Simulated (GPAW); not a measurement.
Records of electronic-structure calculations.

```cif
data_hgbr2
_symmetry_space_group_name_H-M 'P 1'
_symmetry_Int_Tables_number 1
_cell_length_a 4.1455
_cell_length_b 4.1455
_cell_length_c 17.1712
_cell_angle_alpha 90.000
_cell_angle_beta 90.000
_cell_angle_gamma 120.000
_cell_volume 255.55
loop_
_atom_site_label
_atom_site_type_symbol
_atom_site_fract_x
_atom_site_fract_y
_atom_site_fract_z
_atom_site_occupancy
Br1 Br 0.66667 0.33333 0.40766 1
Hg2 Hg 0.00000 0.00000 0.50000 1
Br3 Br 0.33333 0.66667 0.59234 1
_calc_subject '1T-HgBr2 monolayer: simulated STM images'
_calc_method 'GPAW, PAW setups; slab in vacuum (and 1 further level or step)'
_calc_program 'GPAW 26.7.0'
_calc_settings_of_one_run 'mode pw, cutoff 400 eV, PBE, k mesh (9, 9), fermi-dirac smearing, smearing width 0.05 eV, nbands 160, dipole on, probe 4.8 Å, height 3.5 Å, vac 7 Å, STM (-2, -1, 1.5) V'
_calc_cost '2 runs, 14 min in all on 1 thread of Intel Xeon Platinum 8375C at 2.90GHz (Ice Lake), shared host (the runs of this entry)'
_calc_notes 'The images are of Tersoff-Hamann type: an s-wave tip, no tip-sample forces, heights closer than in a microscope. The layer’s cell and atoms come from the relaxation; spin-orbit coupling and temperature are left out.'
_calc_work_function_both_faces_fermi_level_placed_in_the_gap_by_the_smearing '5.92 eV'
_calc_ionisation_energy_from_the_upper_face_highest_filled_level_on_the_mesh '7.05 eV'
_calc_electron_affinity_from_the_upper_face_lowest_empty_kohn_sham_level_on_the_mesh '4.94 eV'
_calc_dipole_along_the_normal '-3.1e-4 e Å'
_calc_corrugation_at_minus_2_v '0.502 Å'
_calc_corrugation_at_1p5_v '0.194 Å'
```

[Logs are printed without paths, hosts, clocks, repeated set-up lines and the standing remarks that a program may print on its own settings, such as how far it seeks lower states.]

[Hosts, paths, dates, database ids (printed as entryN), source tags and the programs' standing remarks are cut or masked in the printed files.]
